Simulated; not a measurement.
# Calculated records

```json
{"subject": "Simulated STM of Ir(111)-c(4x2)-As, fcc site", "lattice_ang": [[5.4306, 0.0, 0.0], [0.0, 4.703, 0.0], [0.0, 0.0, 25.7895]], "atoms": [["Ir", 0.0, 0.0, 0.3296], ["Ir", 0.25, 0.5, 0.3296], ["Ir", 0.5, 0.0, 0.3296], ["Ir", 0.75, 0.5, 0.3296], ["Ir", 0.0, 0.6667, 0.4156], ["Ir", 0.25, 0.1667, 0.4156], ["Ir", 0.5, 0.6667, 0.4156], ["Ir", 0.75, 0.1667, 0.4156], ["Ir", 0.0009, 0.333, 0.5013], ["Ir", 0.25, 0.8359, 0.5007], ["Ir", 0.4991, 0.333, 0.5013], ["Ir", 0.75, 0.8308, 0.4994], ["Ir", 0.9957, 0.9982, 0.5875], ["Ir", 0.25, 0.501, 0.588], ["Ir", 0.5043, 0.9982, 0.5875], ["Ir", 0.75, 0.5101, 0.5853], ["As", 0.25, 0.1617, 0.6597]], "method": "plane-wave DFT, PBE-D3(BJ), built-in PAW; Tersoff-Hamann images (and 1 further level or step)", "program": "unnamed code", "settings_of_one_run": "cutoff 420 eV, 12×14×1 k-mesh, Fermi-Dirac occupations, smearing width 0.05 eV, surface Ir(111)-c(4x2)-As, fcc site, biases (-0.2, -0.7, -1.5, 0.2, 0.7, 1.5) V, heights (3, 5) Å, PAW set soft 2", "cost": "4 runs, 7.4 min in all on 4 threads of Intel Xeon Platinum 8488C (Sapphire Rapids), shared host (the runs of this entry)", "notes": "The program’s warnings: xc potential rough in thin density. The in-plane cell was held at the value typed in, not relaxed. Spin-orbit coupling is left out, which matters for the bands of elements this heavy.", "results": {"work_function": "4.83 eV", "filled_states_sample_bias_minus_0p2_v_setpoint_the_mean_density_at_3_a": "corrugation 1.3 Å, highest over As", "filled_states_sample_bias_minus_0p2_v_setpoint_the_mean_density_at_5_a": "corrugation 0.63 Å, highest over As", "filled_states_sample_bias_minus_0p7_v_setpoint_the_mean_density_at_3_a": "corrugation 1.4 Å, highest over As", "filled_states_sample_bias_minus_0p7_v_setpoint_the_mean_density_at_5_a": "corrugation 0.73 Å, highest over As", "filled_states_sample_bias_minus_1p5_v_setpoint_the_mean_density_at_3_a": "corrugation 1.5 Å, highest over As", "filled_states_sample_bias_minus_1p5_v_setpoint_the_mean_density_at_5_a": "corrugation 0.77 Å, highest over As", "empty_states_sample_bias_plus_0p2_v_setpoint_the_mean_density_at_3_a": "corrugation 1.2 Å, highest over As", "empty_states_sample_bias_plus_0p2_v_setpoint_the_mean_density_at_5_a": "corrugation 0.54 Å, highest over As", "empty_states_sample_bias_plus_0p7_v_setpoint_the_mean_density_at_3_a": "corrugation 1.3 Å, highest over As", "empty_states_sample_bias_plus_0p7_v_setpoint_the_mean_density_at_5_a": "corrugation 0.64 Å, highest over As", "empty_states_sample_bias_plus_1p5_v_setpoint_the_mean_density_at_3_a": "corrugation 1.2 Å, highest over As", "empty_states_sample_bias_plus_1p5_v_setpoint_the_mean_density_at_5_a": "corrugation 0.48 Å, highest over As"}}
```

[Logs are printed without paths, hosts, clocks, repeated set-up lines and the standing remarks that a program may print on its own settings, such as how far it seeks lower states.]

[Hosts, paths, dates, database ids (printed as entryN), source tags and the programs' standing remarks are cut or masked in the printed files.]
